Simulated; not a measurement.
# Moving the knobs of a GW run on TeMoS (1T monolayer (Janus))

Aim: change settings of a G0W0 run on TeMoS (1T monolayer (Janus)) and see what moves.

Calculated with an electronic-structure code; G0W0 on PBE, plane waves, PAW; PAW set soft_1.

## Step 1: Starting point

The cell holds 3 atoms: 1 Mo, 1 S and 1 Te. Its edges and angles: a = 3.321 Å, b = 3.321 Å, c = 30.200 Å, α = 90.0°, β = 90.0°, γ = 120.0°. Vacuum lies along c.

The structure was relaxed with PBE. The runs that relaxed it are not among those shown. Spin-orbit coupling is left out unless a step names it. The Coulomb interaction is cut off across the vacuum.

## Step 2: The base run: 6×6×1 mesh, 259 empty bands, screening to 54 eV, PAW set soft_1 files

Now the one-shot GW correction: screening in the RPA, then the self-energy of the levels asked for. This step takes PAW set soft_1 files.

input.yaml

```yaml
crystal:
  lattice:
    - [3.3210968775, 0.0, 0.0]
    - [-1.6605484387, 2.8761542643, 0.0]
    - [0.0, 0.0, 30.2]
  atoms:
    - { symbol: Mo, position: [0.0, 0.0, 0.5091389458] }
    - { symbol: S, position: [0.3333333333, 0.6666666667, 0.557704859] }
    - { symbol: Te, position: [0.6666666667, 0.3333333333, 0.442295141] }
  periodic: [true, true, false]
kpoints:
  mp_grid: { grid: [6, 6, 1] }
hamiltonian:
  xc: pbe
  pseudopotentials: { kind: paw, paw: { folder: soft_1 } }
scf:
  occupations: { method: fixed }
gw:
  n_empty_bands: 259
  ecut_chi: 54.0
  qp_bands: [v2, c2]
  qp_kpoints: band_edges
  screening: { model: contour_deformation }
```

The run is started by

```bash
> dft run input.yaml --threads 4 --pin off --max-ram 17510MiB --backend cpu --events-out ev --progress --plain --runs-dir out
```

Numbers of over 12 decimals in the logs are rounded to 6 here.

Output:

```text
Engine: dft, aarch64-unknown-linux-gnu
Pseudopotentials: kind: paw
Pseudopotential: Mo, paw, valence charge 14, recommended cutoff 420 eV (normal), soft_1/Mo.paw
Pseudopotential: S, paw, valence charge 6, recommended cutoff 420 eV (normal), soft_1/S.paw
Pseudopotential: Te, paw, valence charge 16, recommended cutoff 420 eV (normal), soft_1/Te.paw
Functional definition: PBE
  parameter kappa = 0.804
  parameter beta = 0.066725
  exchange = pbe_x(kappa = kappa, mu = beta*pi^2/3)
  correlation = pbe_c(beta = beta)
Crystal: 3 atoms, lattice volume = 288.470 Å³
Basis set: ecut = 420 eV, 5741 PW (Γ)
Bands: 22, of which v1, the nominal top of the filled ones, is band 18 counted from 1 (17 counted from 0)
Symmetry: 6 space group operations
Space group: P3m1 (ITA 156), of the structure as read, at distance tolerance 6.6e-5 Å
k-points: 7 of 36 (time reversal used)
Non-local potential: Mo, projectors of the file, l = 0: 3, l = 1: 2, l = 2: 2, l = 3: 1
Non-local potential: S, projectors of the file, l = 0: 2, l = 1: 2, l = 2: 1
Non-local potential: Te, projectors of the file, l = 0: 2, l = 1: 2, l = 2: 2, l = 3: 1
PAW form: soft (Blöchl's): semilocal exchange-correlation on the pseudo side does not see the compensation charge
PAW one-centre angular grid: Mo, 590 points (default); XC on 64 Gauss nodes
PAW one-centre angular grid: S, 110 points (default); XC on 64 Gauss nodes
PAW one-centre angular grid: Te, 590 points (default); XC on 64 Gauss nodes
Initial density: superposition of atomic densities (neutral atoms: chi_scale 0, normalization atom)
Initial wavefunctions: pseudopotential atomic-orbital guess
Functional: x = pbe(κ = 0.804, μ = 0.219515), c = pbe(β = 0.066725)
SCF iter   1: F=—  HF=-12840.383894 eV  |F-HF|=—  |Δ(HF+E_count)|=         —  Δρ=3.11e-2  dr2=5.69e0  ethr=3.10e-3  ⟨swp⟩=7.6  Hψ=932  notcnv=0  defer=14
preconditioner: auto → Resta (q_TF=auto, 1.929 Å⁻¹)  ε∞=2.4  [insulator: Δε(μ)=0.282 eV  Ē_g=7.889 eV  n_scr=18 (ndim 8)  ℏωp=9.3 eV  f_vac=0.746  ε∞_Penn≈2.4  vacuum switching on, ρ_ref=4.5e-3 e/Å³]
SCF iter   2: F=—  HF=-12840.104720 eV  |F-HF|=—  |Δ(HF+E_count)|=   2.79e-1  Δρ=2.37e-2  dr2=1.00e1  ethr=3.10e-3  ⟨swp⟩=4.6  Hψ=488  notcnv=0  defer=14
SCF iter   3: F=—  HF=-12839.340682 eV  |F-HF|=—  |Δ(HF+E_count)|=   7.64e-1  Δρ=9.48e-3  dr2=1.00e0  ethr=3.10e-3  ⟨swp⟩=5.0  Hψ=399  notcnv=0  defer=14
SCF iter   4: F=—  HF=-12839.280848 eV  |F-HF|=—  |Δ(HF+E_count)|=   5.98e-2  Δρ=7.88e-3  dr2=5.25e-1  ethr=2.78e-3  ⟨swp⟩=3.0  Hψ=231  notcnv=0  defer=14
SCF iter   5: F=—  HF=-12839.230378 eV  |F-HF|=—  |Δ(HF+E_count)|=   5.05e-2  Δρ=2.56e-3  dr2=1.95e-2  ethr=1.46e-3  ⟨swp⟩=2.4  Hψ=199  notcnv=0  defer=14
[...]
G₀W₀ screening: q 1/7
[... further progress lines ...]
SCF converged after 11 iterations
Free energy (F): -12839.234103 eV
Harris-Foulkes:  -12839.234103 eV  (|F-HF|=7.28e-8)
Internal energy: -12839.234103 eV  (E = F + TS)
E sigma→0 (E₀):  -12839.234103 eV
Fermi energy:    -4.781067 eV
--- Per-component energies (eV) ---
  E_band       = -973.141394
  E_kinetic    = 699.434047
  E_local      = -75242.573170  (includes V_loc(G=0)·N_el)
  E_nonlocal   = 249.493022
  E_hartree    = 37144.702901
  E_xc         = -387.064818
  E_vxc        = -403.669207  (∫ρ·V_xc dr)
  E_paw        = -8491.707545  (= ΣΔE_a)
  E_vpaw       = -565.239801  (= ΣTr[D̂ρ^β])
  E_aug_tail   = 0.000132  (compensation charges beyond the density's cutoff)
  E_ewald      = 33188.481328
  E_smearing   = -0.000000  (= −TS)
  E_closure    = 0.000000  (closes the sum)
  Σ components = -12839.234103   (vs F -12839.234103, Δ=0.00e0)
--- Band table (eV; the first three rows and the last of 7) ---
  k-point 0: bands = [... 14 lower, -8.0068, -5.3325, -5.3325, -5.1395, -3.4349, -3.4349, -1.4284, -0.8899]
  k-point 1: bands = [... 14 lower, -7.3997, -6.5651, -5.6591, -5.3112, -3.9332, -3.2484, -2.2729, -1.3315]
  k-point 2: bands = [... 14 lower, -8.0171, -7.5090, -6.0033, -5.5570, -4.1063, -3.5285, -1.7540, -1.4536]
  k-point 6: bands = [... 14 lower, -8.3687, -8.1115, -7.9171, -4.7811, -4.1631, -3.9355, -1.8022, -1.4508]
--- G₀W₀: contour deformation, 8 samples at zero and on the imaginary axis and 2 off it, 36 q-points, 259 empty bands' worth ---
  eigenvalues of the whole cell's RPA ε∞ on this k-mesh (on a slab, of 1 + 4πα/V) = 1.1875, 11.7001, 11.7001; static W/v taken at q = 0 is 0.287364
  gw.qp_kpoints: band_edges: 7 of 7 stored k-points solved, in 1 pass; an edge of the gap read off the rows below is read off those points alone
  `?` marks the rows in doubt; gw_qp.tsv's column doubts and the gw_qp event give each row's grounds
    ik  band        ε_KS         Σx   Σc(E_QP)       V_xc       Z   E_QP_lin       E_QP  E_QP is
     0    17     -5.3325   -20.0362     0.7353   -19.7423  0.6244    -4.9058    -4.8910  root
     0    18     -5.1395   -17.5368     0.7436   -17.0243  0.6370    -4.9128    -4.9084  root
     0    19     -3.4349   -13.6771    -2.8456   -16.9369  0.6502    -2.9899    -3.0207  root
     0    20     -3.4349   -13.6771    -2.8456   -16.9369  0.6502    -2.9899    -3.0207  root
     1    17     -5.6591   -19.1732     0.9004   -18.6376  0.6181    -5.3084    -5.2943  root
     1    18     -5.3112   -18.4922     0.9722   -17.8013  0.6313    -5.0369    -5.0300  root
     1    19     -3.9332   -13.6420    -2.9307   -16.9724  0.6431    -3.5077    -3.5335  root
     1    20     -3.2484   -14.1736    -3.2292   -17.8326  0.6302    -2.7915    -2.8187  root
[...]
3    19     -3.5685   -16.6805    -4.5205   -21.8174  0.5927    -2.9003    -2.9521  root ?
[...]
5    20     -3.2860   -15.9791    -4.6999   -21.2498  0.5813    -2.6880    -2.7152  root ?
     6    17     -7.9171   -17.7132     2.2999   -15.4540  0.6384    -7.8741    -7.8765  root
     6    18     -4.7811   -16.7567    -0.5273   -17.6075  0.6412    -4.4635    -4.4575  root
     6    19     -4.1631   -15.7323    -2.7560   -18.9862  0.6350    -3.6295    -3.6652  root
     6    20     -3.9355   -15.4998    -3.9678   -20.0323  0.6193    -3.3200    -3.3707  root
```

Run time: 93 s. Hardware: 4 threads of Arm Neoverse V1, shared host; peak memory 2.1 GiB; 5.8 min of CPU time.

Numbers from this step:

| Quantity | Value |
| --- | --- |
| bands summed | 277 |
| plane waves in the screening matrix | 211 |
| q-points in the mesh | 36 |
| G0W0 gap on the mesh | 0.5836 eV |
| k of the valence top | 0.3333, 0.3333, 0 |
| k of the conduction bottom | 0.1667, 0.1667, 0 |
| starting gap on the mesh | 0.4578 eV |
| Z at the valence top | 0.6412 |
| Z at the conduction bottom | 0.6412 |
| least direct G0W0 gap on the computed points | 0.7923 eV |

The gap on the mesh goes from 0.46 eV to 0.58 eV, a correction of +0.13 eV. Between the two edge states, bare exchange in place of the xc potential would open the gap by 2.54 eV, and correlation takes back 2.42 eV.

## Step 3: Variant: frequency model

Edit input.yaml of step 2 so:

```diff
@@ -22,2 +22,2 @@
   qp_kpoints: band_edges
-  screening: { model: contour_deformation }
+  screening: { model: godby_needs }
```

Output:

```text
[...]
Crystal: 3 atoms, lattice volume = 288.470 Å³
Basis set: ecut = 420 eV, 5741 PW (Γ)
Bands: 22, of which v1, the nominal top of the filled ones, is band 18 counted from 1 (17 counted from 0)
[... 1 set-up line as in the run before ...]
[...]
k-points: 7 of 36 (time reversal used)
[...]
SCF iter   1: F=—  HF=-12840.383894 eV  |F-HF|=—  |Δ(HF+E_count)|=         —  Δρ=3.11e-2  dr2=5.69e0  ethr=3.10e-3  ⟨swp⟩=7.6  Hψ=932  notcnv=0  defer=14
[...]
SCF iter  11: F=-12839.234103 eV  HF=-12839.234103 eV  |F-HF|=7.28e-8  |Δ(HF+E_count)|=   2.53e-7  Δρ=4.45e-6  dr2=9.10e-8  ethr=2.78e-10  ⟨swp⟩=11.4  Hψ=1235  notcnv=0
SCF 1 converged in 11 iterations: F = -12839.234103 eV  dr2 = 9.10e-8
[...]
NSCF: frozen V_eff on 7 k-points
G₀W₀ screening: q 1/7
[... further progress lines ...]
SCF converged after 11 iterations
Free energy (F): -12839.234103 eV
[...]
Internal energy: -12839.234103 eV  (E = F + TS)
E sigma→0 (E₀):  -12839.234103 eV
Fermi energy:    -4.781067 eV
[...]
--- Band table (eV; the first three rows and the last of 7) ---
  k-point 0: bands = [... 14 lower, -8.0068, -5.3325, -5.3325, -5.1395, -3.4349, -3.4349, -1.4284, -0.8899]
  k-point 1: bands = [... 14 lower, -7.3997, -6.5651, -5.6591, -5.3112, -3.9332, -3.2484, -2.2729, -1.3315]
  k-point 2: bands = [... 14 lower, -8.0171, -7.5090, -6.0033, -5.5570, -4.1063, -3.5285, -1.7540, -1.4536]
  k-point 6: bands = [... 14 lower, -8.3687, -8.1115, -7.9171, -4.7811, -4.1631, -3.9355, -1.8022, -1.4508]
--- G₀W₀: ω_p = 32.4604 eV, 36 q-points, 259 empty bands' worth ---
[...]
GN-PPA: 1223708/2410123 pairs with Re ω̃² < 0 across q-mesh
[...]
0    17     -5.3325   -20.0362     0.7503   -19.7423  0.7526    -4.8775    -4.8760  root
     0    18     -5.1395   -17.5368     0.7401   -17.0243  0.7591    -4.9123    -4.9119  root
     0    19     -3.4349   -13.6771    -2.7260   -16.9369  0.7648    -2.8988    -2.9011  root
     0    20     -3.4349   -13.6771    -2.7260   -16.9369  0.7648    -2.8988    -2.9011  root
     1    17     -5.6591   -19.1732     0.8882   -18.6376  0.7554    -5.3075    -5.3066  root
     1    18     -5.3112   -18.4922     0.9771   -17.8013  0.7559    -5.0257    -5.0251  root
     1    19     -3.9332   -13.6420    -2.8237   -16.9724  0.7662    -3.4244    -3.4265  root
     1    20     -3.2484   -14.1736    -3.0635   -17.8326  0.7607    -2.6498    -2.6529  root
[...]
6    17     -7.9171   -17.7132     2.1923   -15.4540  0.7581    -7.9840    -7.9840  root
     6    18     -4.7811   -16.7567    -0.5337   -17.6075  0.7600    -4.4643    -4.4639  root
     6    19     -4.1631   -15.7323    -2.6247   -18.9862  0.7581    -3.5311    -3.5339  root
     6    20     -3.9355   -15.4998    -3.7884   -20.0323  0.7537    -3.1864    -3.1914  root
```

Run time: 95 s. Hardware: 4 threads; peak memory 2.2 GiB.

The G0W0 gap on the mesh is 0.718 eV.

Against the base:

| setting | base | variant |
| --- | --- | --- |
| frequency model | contour deformation | plasmon pole |

| quantity | variant | base |
| --- | --- | --- |
| starting gap on the mesh | 0.458 | 0.458 |
| G0W0 gap on the mesh | 0.718 | 0.584 |
| least direct G0W0 gap on the computed points | 0.930 | 0.792 |
| Z at the valence top | 0.760 | 0.641 |
| Z at the conduction bottom | 0.761 | 0.641 |

## Step 4: Outcome

```yaml
base: 0.58 eV, 93 s
frequency_model: 0.72 eV, 95 s
```

**Reading.** Frequency model: the gap moves by +0.13 eV. All runs here use a coarse mesh and modest cutoffs; they test settings and are not final values. The mesh in the plane is coarse for a sheet; gap and any exciton binding can still move on denser ones. The many-body steps are scalar-relativistic: spin-orbit coupling is not in them.

[Paths, hosts, dates, memory and timing lines, banners, echoed tables and standing remarks are left out of the program output.]

[Logs are printed without paths, hosts, clocks, repeated set-up lines and the standing remarks that a program may print on its own settings, such as how far it seeks lower states.]

[Runs of the session that timed out or met a known fault of the program may be left out.]

[Cells called generated may have been cut or substituted from an entry of the Crystallography Open Database or the Materials Project.]

[Hosts, paths, dates, database ids (printed as entryN), source tags and the programs' standing remarks are cut or masked in the printed files.]
